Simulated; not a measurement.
# ScCoO2 in the infinite layer structure: Hubbard U from linear response

Aim: a Hubbard U for Co in ScCoO2 in the infinite layer structure from linear response, and how it converges.

Method: functionals named at each step; plane waves, U on orthogonalised atomic orbitals unless named otherwise, collinear spin, no spin–orbit coupling.

### Step 1. The starting structure

The structure is tetragonal, space group P4/mmm (No. 123). The conventional cell has a = 3.707 Å, b = 3.707 Å, c = 2.847 Å, α = 90.00°, β = 90.00°, γ = 90.00°. Sc has 8 O at 2.34 Å nearest. Nearest to Co lie 4 O at 1.85 Å. Nearest to O lie 2 Co at 1.85 Å and 4 Sc at 2.34 Å. infinite layer prototype, lattice guessed from radii. Farther neighbours and most contacts between anions are not listed.

This cell was built for the study (infinite layer prototype, lattice guessed from radii), not taken from an experiment; the compound need not form in this structure.

The cell was relaxed beforehand under PBEsol with U = 4.2 eV on Co d, ortho-atomic projectors, from parallel moments.

### Step 2. The reference order

The response depends on the magnetic state, so a state is chosen first, with a typed U.

One start converged, under PBE with U = 3.57 eV on Co d, ortho-atomic projectors.

input.yaml reads:

```yaml
crystal:
  lattice:
    - [3.706947398, 0.0, 0.0]
    - [0.0, 3.706947398, 0.0]
    - [0.0, 0.0, 2.847101034]
  atoms:
    - { symbol: Sc, position: [0.5, 0.5, 0.5] }
    - { symbol: Co, position: [0.0, 0.0, 0.0], spin: 3.0 }
    - { symbol: O, position: [0.5, 0.0, 0.0] }
    - { symbol: O, position: [0.0, 0.5, 0.0] }
magnetization:
  spin_polarized: true
kpoints:
  mp_grid: { grid: [7, 7, 9] }
hamiltonian:
  xc: pbe
  hubbard:
    sites: [{ species: Co, l: d, u_eff: 3.57 }]
    projectors: ortho-atomic
scf:
  occupations: { method: fermi_dirac, width: 0.05 }
output:
  eigenvalues: true
```

The run is started by

```sh
> dft run input.yaml --threads 4 --pin off --max-ram 8192MiB --backend cpu --events-out ev --progress --plain --runs-dir out
```

Numbers of over 12 decimals in the logs are rounded to 6 here.

Log:

```text
Engine: dft, aarch64-unknown-linux-gnu
Pseudopotentials: kind: paw
Pseudopotential: Sc, paw, valence charge 11, recommended cutoff 420 eV (normal), Sc.paw
Pseudopotential: Co, paw, valence charge 17, recommended cutoff 420 eV (normal), Co.paw
Pseudopotential: O, paw, valence charge 6, recommended cutoff 420 eV (normal), O.paw
Functional definition: PBE
  parameter kappa = 0.804
  parameter beta = 0.066725
  exchange = pbe_x(kappa = kappa, mu = beta*pi^2/3)
  correlation = pbe_c(beta = beta)
Crystal: 4 atoms, lattice volume = 39.123 Å³
Basis set: ecut = 420 eV, 753 PW (Γ)
Bands: 26, of which v1, the nominal top of the filled ones, is band 20 counted from 1 (19 counted from 0)
Symmetry: 16 space group operations
Space group: P4/mmm (ITA 123), of the structure as read, at distance tolerance 3.4e-5 Å
Magnetic group: BNS 123.339 (UNI 999), of the structure as read, at distance tolerance 3.4e-5 Å
k-points: 50 of 441
Non-local potential: Sc, projectors of the file, l = 0: 3, l = 1: 2, l = 2: 3, l = 3: 1
Non-local potential: Co, projectors of the file, l = 0: 3, l = 1: 2, l = 2: 3, l = 3: 1
Non-local potential: O, projectors of the file, l = 0: 2, l = 1: 2, l = 2: 1
PAW form: soft (Blöchl's): semilocal exchange-correlation on the pseudo side does not see the compensation charge
PAW one-centre angular grid: Sc, 590 points (default); XC on 64 Gauss nodes
PAW one-centre angular grid: Co, 590 points (default); XC on 64 Gauss nodes
PAW one-centre angular grid: O, 110 points (default); XC on 64 Gauss nodes
[...]
SCF converged after 33 iterations
Magnetization: 0.2616 μB (20.1308 up, 19.8692 down)
Absolute magnetization: 0.4268 μB (∫|ρ↑−ρ↓|, with the PAW one-centre terms)
Spin contamination: 0.0303 ħ² per cell (⟨S²⟩ above its minimum at these occupations)
Per-site moments (μB) at R_I (Å): [(-0.00806096, 0.964038), (0.312568, 0.764558), (-0.010763, 0.764558), (-0.010763, 0.764558)]
Free energy (F): -8397.477954 eV
Harris-Foulkes:  -8397.477954 eV  (|F-HF|=9.17e-10)
Internal energy: -8397.469888 eV  (E = F + TS)
E sigma→0 (E₀):  -8397.473921 eV
Entropy (-TS):   -0.008066 eV (-2.016 meV/atom)
Fermi energy:    15.432437 eV
--- Per-component energies (eV) ---
  E_band       = -366.231438
  E_kinetic    = 1070.841567
  E_local      = -4574.164404  (includes V_loc(G=0)·N_el)
  E_nonlocal   = 640.625517
  E_hartree    = 1857.421804
  E_xc         = -412.608671
  E_vxc        = -525.176454  (∫ρ·V_xc dr)
  E_hubbard    = 1.642290  (on-site DFT+U / exact-exchange correction)
  E_vhub       = -10.663640  (the Hubbard potential's part of the band-sum identity)
  E_paw        = -2791.014905  (= ΣΔE_a)
  E_vpaw       = -682.539853  (= ΣTr[D̂ρ^β])
  E_aug_tail   = 0.004944  (compensation charges beyond the density's cutoff)
  E_ewald      = -4190.218030
  E_smearing   = -0.008066  (= −TS)
  E_closure    = -0.000000  (closes the sum)
  Σ components = -8397.477954   (vs F -8397.477954, Δ=0.00e0)
--- Band table (eV; the first three rows and the last of 100) ---
  k-point 0 ↑: bands = [... 16 lower, 11.5196, 12.0687, 13.0775, 13.0775, 14.4338, 15.5692, 17.3147, 17.4327, ... 2 higher]
  k-point 1 ↑: bands = [... 16 lower, 11.5941, 12.2253, 12.9880, 12.9880, 14.8191, 15.6231, 17.3107, 17.7748, ... 2 higher]
  k-point 2 ↑: bands = [... 16 lower, 11.6538, 12.7515, 12.7515, 13.0133, 15.6900, 15.8903, 17.2996, 18.4755, ... 2 higher]
  k-point 49 ↓: bands = [... 16 lower, 13.7644, 14.1795, 14.3026, 14.9346, 16.7561, 17.1487, 17.2035, 17.7732, ... 2 higher]
Occupation matrices written to <dir>
```

Run time: 61 s. Hardware: 4 threads of Arm Neoverse V2, shared host; peak memory 1 GiB; 3.9 min of CPU time.

Spin moment in the sphere by atom:

| atom | spin moment in the sphere (μB) |
| --- | --- |
| Sc1 | -0.008 |
| Co2 | 0.313 |
| O3 | -0.011 |
| O4 | -0.011 |

### Step 3. PBE

A run without U, to see what the plain functional makes of this start.

input.yaml, the sections that differ from step 2:

```yaml
crystal:
  lattice:
    - [3.706947398, 0.0, 0.0]
    - [0.0, 3.706947398, 0.0]
    - [0.0, 0.0, 2.847101034]
  atoms:
    - { symbol: Sc, position: [0.5, 0.5, 0.5] }
    - { symbol: Co, position: [0.0, 0.0, 0.0], spin: 0.5 }
    - { symbol: O, position: [0.5, 0.0, 0.0] }
    - { symbol: O, position: [0.0, 0.5, 0.0] }
kpoints:
  mp_grid: { grid: [8, 8, 10] }
hamiltonian:
  xc: pbe
# magnetization, scf, output: as in step 2
```

Log:

```text
[...]
Crystal: 4 atoms, lattice volume = 39.123 Å³
Basis set: ecut = 420 eV, 753 PW (Γ)
Bands: 25, of which v1, the nominal top of the filled ones, is band 20 counted from 1 (19 counted from 0)
Symmetry: 16 space group operations
[...]
k-points: 90 of 640
[...]
Starting moments: Σ|m| = 0.5 μB on 1 of 4 sites
[...]
SCF iter   1: F=—  HF=-8396.874833 eV  |F-HF|=—  |Δ(HF+E_count)|=         —  Δρ=9.56e-2 (↑9.56e-2 ↓5.19e-2)  dr2=4.37e0  dr2_m=6.23e-1  M=0.927 μB ∫|m|=1.050 μB  β_m=0.30  ethr=3.10e-3  ⟨swp⟩=4.8  Hψ=15870  notcnv=0
[...]
SCF iter  15: F=-8399.378997 eV  HF=-8399.378997 eV  |F-HF|=5.47e-9  |Δ(HF+E_count)|=   4.31e-9  Δρ=2.67e-6 (↑2.28e-6 ↓2.67e-6)  dr2=6.33e-9  dr2_m=3.55e-10  M=0.691 μB ∫|m|=0.902 μB  ethr=5.17e-11  ⟨swp⟩=1.7  Hψ=12671  notcnv=0
SCF 1 converged in 15 iterations: F = -8399.378997 eV  dr2 = 6.33e-9
[...]
the search or the solves at the SCF's close seem to have found levels that the self-consistency loop had missed (the run counts 2). By its estimate they hold under 1e-12 electrons; where the run keeps them, the occupations were computed again with them
SCF converged after 15 iterations
Magnetization: 0.6912 μB (20.3456 up, 19.6544 down)
Absolute magnetization: 0.9034 μB (∫|ρ↑−ρ↓|, with the PAW one-centre terms)
[...]
Per-site moments (μB) at R_I (Å): [(-0.042322, 0.964038), (0.695222, 0.764558), (0.017498, 0.764558), (0.017498, 0.764558)]
Free energy (F): -8399.378997 eV
[...]
Internal energy: -8399.356348 eV  (E = F + TS)
E sigma→0 (E₀):  -8399.367672 eV
Entropy (-TS):   -0.022649 eV (-5.662 meV/atom)
Fermi energy:    15.594701 eV
[...]
--- Band table (eV; the first three rows and the last of 180) ---
  k-point 0 ↑: bands = [... 16 lower, 11.9552, 12.8091, 13.9704, 13.9704, 14.3794, 14.7285, 17.5848, 17.6392, ... 1 higher]
  k-point 1 ↑: bands = [... 16 lower, 12.5746, 12.8502, 13.8988, 13.8988, 14.4059, 15.0265, 17.6281, 17.8772, ... 1 higher]
  k-point 2 ↑: bands = [... 16 lower, 12.9606, 13.3881, 13.7066, 13.7066, 14.4458, 15.8805, 17.5969, 18.5053, ... 1 higher]
  k-point 89 ↓: bands = [... 16 lower, 14.2836, 15.4666, 15.4666, 15.5299, 16.4743, 17.1668, 17.1668, 17.8084, ... 1 higher]
```

It took 4.2 s on 4 threads; peak memory 0.46 GiB.

Read from the output:

| Item | Value |
| --- | --- |
| magnetization | 0.691 μB |
| final state | ferromagnetic |
| largest moment | 0.695 μB |

### Step 4. A changed input

The input is changed on purpose, to see how the run answers a poor choice.

input.yaml: that of step 3 with these lines changed.

```diff
@@ -17,3 +17,5 @@
 scf:
-  occupations: { method: fermi_dirac, width: 0.05 }
+  occupations: { method: fermi_dirac, width: 0.3 }
+  n_extra_bands: 0
+  max_iter: 100
 output:
```

Log:

```text
Error: inconsistent input (scf.n_extra_bands): n_bands = 20 cannot host the net starting moment |Σ_I m_I| = 0.5000 μB: with N_el = 40 the majority spin channel must hold (N_el + |M|)/2 = 20.2500 electrons at no more than one per band — at least 21 bands (20 bands cap the reachable moment at 2·n_bands − N_el = 0.0000 μB); raise scf.n_extra_bands until at least 21 bands are solved (omitted, it auto-derives to 27)
```

It took 0.05 s on 4 threads; peak memory 0.082 GiB.

The program refused the input before any cycle.

The program's message: “Error: inconsistent input (scf.n_extra_bands): n_bands = 20 cannot host the net starting moment |Σ_I m_I| = 0.5000 μB: with N_el = 40 the majority spin channel must hold (N_el + |M|)/2 = 20.2500 elect …”

The change that led to it: scf.n_extra_bands = 0 and scf.occupations = {"method": "fermi_dirac", "width": 0.3}.

### Step 5. PBE, one cell

The cheapest recipe shifts the site in the one cell.

input.yaml, the sections that differ from step 4:

```yaml
kpoints:
  mp_grid: { grid: [5, 5, 6] }
hamiltonian:
  xc: pbe
  hubbard:
    sites: [{ species: Co, l: d, u_eff: linear-response }]
    projectors: ortho-atomic
scf:
  occupations: { method: fermi_dirac, width: 0.05 }
# crystal, magnetization, output: as in step 4
```

Log:

```text
[...]
davidson cushion auto → off  (block headroom 4 ≥ Hubbard manifold empty extent 2; pin scf.eigensolver.cushion to override)
LR-U cycle 1: input U_eff = [0.000] eV
Crystal: 4 atoms, lattice volume = 39.123 Å³
Basis set: ecut = 420 eV, 753 PW (Γ)
Bands: 25, of which v1, the nominal top of the filled ones, is band 20 counted from 1 (19 counted from 0)
Symmetry: 16 space group operations
[...]
k-points: 24 of 150
[...]
Starting moments: Σ|m| = 0.5 μB on 1 of 4 sites
[...]
SCF iter  14: F=—  HF=-8399.384671 eV  |F-HF|=—  |Δ(HF+E_count)|=   1.11e-4  Δρ=7.40e-4 (↑7.40e-4 ↓5.30e-4)  dr2=1.56e-5  dr2_m=1.43e-4  M=0.384 μB ∫|m|=0.496 μB  β_m=0.30  ethr=1.29e-7  ⟨swp⟩=3.6  Hψ=2457  notcnv=0
[...]
spin-set hold released at iteration 14 (site moments contracting): the magnetisation degrees of freedom join the quasi-Newton model from the next iteration; the mixer history was flushed
SCF iter  15: F=—  HF=-8399.384861 eV  |F-HF|=—  |Δ(HF+E_count)|=   1.89e-4  Δρ=1.12e-3 (↑9.55e-4 ↓1.12e-3)  dr2=1.10e-5  dr2_m=3.82e-4  M=0.391 μB ∫|m|=0.504 μB  β_m=0.65  ethr=3.90e-8  ⟨swp⟩=3.9  Hψ=2601  notcnv=0
[...]
SCF iter  78: F=-8399.389038 eV  HF=-8399.389038 eV  |F-HF|=7.28e-12  |Δ(HF+E_count)|=  1.46e-11  Δρ=1.18e-7 (↑4.65e-8 ↓1.18e-7)  dr2=6.60e-12  dr2_m=8.79e-13  M=0.749 μB ∫|m|=0.964 μB  ethr=1.00e-12  ⟨swp⟩=2.1  Hψ=2198  notcnv=0
SCF 1 converged in 78 iterations: F = -8399.389038 eV  dr2 = 6.60e-12
[...]
SCF 2 converged in 13 iterations: F = -8399.291867 eV  dr2 = 5.20e-12
[...]
SCF 3 converged in 13 iterations: F = -8399.486229 eV  dr2 = 2.39e-12
LR-U cycle 1: largest |computed − input| of the U and V asked for = 5.4060 eV
LR-U result after 1 cycle(s), on one cell, whose images are shifted too, at d_alpha = 0.0125 eV:
  orbit [1]: n₀ = 7.7744, χ₀ = -0.4419 eV⁻¹, χ = -0.1304 eV⁻¹, U = 5.406 eV (written back: yes)
Signs of the perturbation — the screened responses to the two lie 1.80 % off their mean on orbit [1]
[...]
SCF 4 converged in 27 iterations: F = -8396.668975 eV  dr2 = 1.88e-9
Symmetry: 4 space group operations
k-points: 48 of 150
[...]
this SCF's setup event announced max_iter 4: a cap that the engine derives, which gives way to 173 iterations because this look along open shells stands lower than the state that it set out from. From here on the SCF can send more iterations than it announced.
[...]
SCF 5 converged in 8 iterations: F = -8396.672317 eV  dr2 = 3.09e-9
[...]
SCF 6 converged in 2 iterations: F = -8396.672317 eV  dr2 = 1.92e-10
[...]
Symmetry: 2 space group operations
k-points: 76 of 150
[...]
SCF converged after 2 iterations
Stability not told: the SCF's own minimisation came to no verdict on its close; the lowest value that the minimisation read is 4.5e-2 (residual 4.7e-4): no lower mode is shown, and none is ruled out
Magnetization: 0.3535 μB (20.1767 up, 19.8233 down)
Absolute magnetization: 0.7666 μB (∫|ρ↑−ρ↓|, with the PAW one-centre terms)
[...]
Per-site moments (μB) at R_I (Å): [(0.0037518, 0.964038), (0.402700, 0.764558), (-0.014786, 0.764558), (-0.014434, 0.764558)]
Free energy (F): -8396.672317 eV
[...]
Internal energy: -8396.663058 eV  (E = F + TS)
E sigma→0 (E₀):  -8396.667687 eV
Entropy (-TS):   -0.009259 eV (-2.315 meV/atom)
Fermi energy:    15.522715 eV
[...]
--- Band table (eV; the first three rows and the last of 96) ---
  k-point 0 ↑: bands = [... 16 lower, 11.6003, 12.0635, 12.1383, 12.1820, 14.3191, 16.1479, 17.2656, 17.4870, ... 1 higher]
  k-point 1 ↑: bands = [... 16 lower, 11.4168, 11.8890, 11.9612, 12.0353, 15.2161, 16.2652, 17.2701, 18.1380, ... 1 higher]
  k-point 2 ↑: bands = [... 16 lower, 11.2352, 11.6269, 11.6846, 12.7697, 16.3271, 17.2785, 17.3095, 19.1009, ... 1 higher]
  k-point 47 ↓: bands = [... 16 lower, 13.1536, 13.3769, 13.9275, 14.0629, 16.6908, 17.7891, 18.0913, 18.4513, ... 1 higher]
Occupation matrices written to <dir>
```

Wall time 47 s (4 threads); peak memory 0.78 GiB.

Site by site:

| site | electrons | χ₀ (1/eV) | χ (1/eV) | U (eV) |
| --- | --- | --- | --- | --- |
| Co2 | 7.774 | -0.4419 | -0.1304 | 5.41 |

For Co2 the on-site elements alone give 1/χ₀ − 1/χ = 5.41 eV, the inverses of the full matrices 5.41 eV, and the program reports 5.41 eV. The state, moments and gap printed next belong to the closing SCF at this U.

This step gave:

```
magnetization  : 0.353 μB
final state    : ferromagnetic
largest moment : 0.403 μB
```

U on Co is 5.41 eV. All images of the site are shifted together here, so the value is not converged.

### Step 6. PBE, q-mesh 2×2×2

A mesh of wavevectors stands for a supercell in which the shifted site is farther from its images.

input.yaml: that of step 5 with these lines changed.

```diff
@@ -13,3 +13,3 @@
 kpoints:
-  mp_grid: { grid: [5, 5, 6] }
+  mp_grid: { grid: [6, 6, 6] }
 hamiltonian:
@@ -19,2 +19,3 @@
     projectors: ortho-atomic
+    lr: { qmesh: [2, 2, 2] }
 scf:
```

Log:

```text
[...]
LR-U cycle 1: input U_eff = [0.000] eV
Crystal: 4 atoms, lattice volume = 39.123 Å³
Basis set: ecut = 420 eV, 753 PW (Γ)
Bands: 25, of which v1, the nominal top of the filled ones, is band 20 counted from 1 (19 counted from 0)
Symmetry: 16 space group operations
[...]
k-points: 40 of 216
[...]
Starting moments: Σ|m| = 0.5 μB on 1 of 4 sites
[...]
SCF iter  55: F=-8399.377710 eV  HF=-8399.377710 eV  |F-HF|=3.64e-12  |Δ(HF+E_count)|=  1.82e-12  Δρ=8.78e-8 (↑8.78e-8 ↓2.09e-8)  dr2=1.23e-12  dr2_m=9.79e-13  M=0.419 μB ∫|m|=0.557 μB  ethr=1.00e-12  ⟨swp⟩=2.1  Hψ=3658  notcnv=0
SCF 1 converged in 55 iterations: F = -8399.377710 eV  dr2 = 1.23e-12
[...]
LR-U reference ψ shed before the perturbed-orbit SCFs — 0.02 GiB of wavefunction and exchange-operator storage released
NSCF: frozen V_eff on 40 k-points
[...]
DFPT response loops at q = (0, -0.5, 0) (fractional): preconditioner auto → Kerker (q_TF=auto, 2.738 Å⁻¹) (partly filled bands, converged f_vac=0.000); β = 1.00, the filter's whole step (`scf.mixing.beta` (0.30) is not read by the response loops under this deck's `scf.mixing.preconditioner`; to damp them name `kerker` or `kerker_dos`, under which they read `scf.mixing.beta`, and type it under 1.00, their step now; both keys bind the ground state too); Broyden in place of MSR1
[...]
LR-U cycle 1: largest |computed − input| of the U and V asked for = 7.4381 eV
LR-U result after 1 cycle(s), on the 2×2×2 q mesh at shift [0, 0, 0]:
[...]
q = [0.0000, 0.0000, 0.0000], weight 0.1250: sites [1] shifted on 40 pairs of k-points with 25 bands, 11 passes, the loops' stops and last bands leave some 4.5e-5 eV⁻¹ in χ
[...]
SCF 2 converged in 20 iterations: F = -8395.865525 eV  dr2 = 2.33e-10
[...]
Symmetry: 4 space group operations
k-points: 80 of 216
[...]
SCF 3 converged in 9 iterations: F = -8395.878035 eV  dr2 = 1.01e-8
[...]
SCF 4 converged in 2 iterations: F = -8395.878035 eV  dr2 = 5.83e-10
[...]
SCF 5 converged in 9 iterations: F = -8395.940850 eV  dr2 = 6.34e-8
[...]
SCF 6 converged in 2 iterations: F = -8395.940850 eV  dr2 = 7.83e-9
Symmetry: 2 space group operations
k-points: 112 of 216
[...]
SCF converged after 2 iterations
[...]
Magnetization: 1.6515 μB (20.8257 up, 19.1743 down)
Absolute magnetization: 1.8450 μB (∫|ρ↑−ρ↓|, with the PAW one-centre terms)
[...]
Per-site moments (μB) at R_I (Å): [(-0.008544, 0.964038), (1.507859, 0.764558), (-0.00101804, 0.764558), (-0.045178, 0.764558)]
Free energy (F): -8395.940850 eV
[...]
Internal energy: -8395.930575 eV  (E = F + TS)
E sigma→0 (E₀):  -8395.935713 eV
Entropy (-TS):   -0.010275 eV (-2.569 meV/atom)
Fermi energy:    15.560128 eV
[...]
--- Band table (eV; the first three rows and the last of 160) ---
  k-point 0 ↑: bands = [... 16 lower, 11.3447, 11.7399, 11.7631, 12.2105, 12.6789, 14.3819, 17.2331, 17.3427, ... 1 higher]
  k-point 1 ↑: bands = [... 16 lower, 11.1616, 11.4325, 11.6259, 11.7539, 12.7510, 15.3029, 17.2344, 18.0877, ... 1 higher]
  k-point 2 ↑: bands = [... 16 lower, 10.6500, 11.4919, 11.6973, 12.0127, 12.7973, 17.2359, 17.3781, 19.0998, ... 1 higher]
  k-point 79 ↓: bands = [... 16 lower, 13.9095, 14.1363, 14.2649, 14.7331, 17.0350, 17.0723, 17.5799, 18.4740, ... 1 higher]
Occupation matrices written to <dir>
```

It took 1.8 min on 4 threads; peak memory 0.93 GiB.

Site by site:

| site | electrons | χ₀ (1/eV) | χ (1/eV) | U (eV) |
| --- | --- | --- | --- | --- |
| Co2 | 7.794 | -1.152 | -0.1203 | 7.44 |

For Co2 the on-site elements alone give 1/χ₀ − 1/χ = 7.44 eV, the inverses of the full matrices 7.38 eV, and the program reports 7.44 eV, after an interpolation towards a dense mesh that it makes on unshifted meshes and on single cells of several shells. The state, moments and gap printed next belong to the closing SCF at this U.

Read from the output:

* magnetization: 1.651 μB
* final state: ferromagnetic
* largest moment: 1.508 μB

U on Co is 7.44 eV here against 5.41 eV (+38 %) in the run that differs in the way the response is sampled and in its k-mesh (PBE, one cell), at 2.3 times its CPU time. Only one of the two values carries the program's interpolation, which is part of the difference.

The run warns that the state on which the response was measured is in doubt.

(Part 1 of 3 ends here.)

[Logs and program files are shortened in this print: banners, set-up blocks, solver, clock and traceback lines can be left out without a mark of their own.]

[Logs are printed without paths, hosts, clocks, repeated set-up lines and the standing remarks that a program may print on its own settings, such as how far it seeks lower states.]

[Hosts, paths, dates, database ids (printed as entryN), source tags and the programs' standing remarks are cut or masked in the printed files.]

[Where a cell is said to come from a database of computed structures, the database is the Materials Project.]
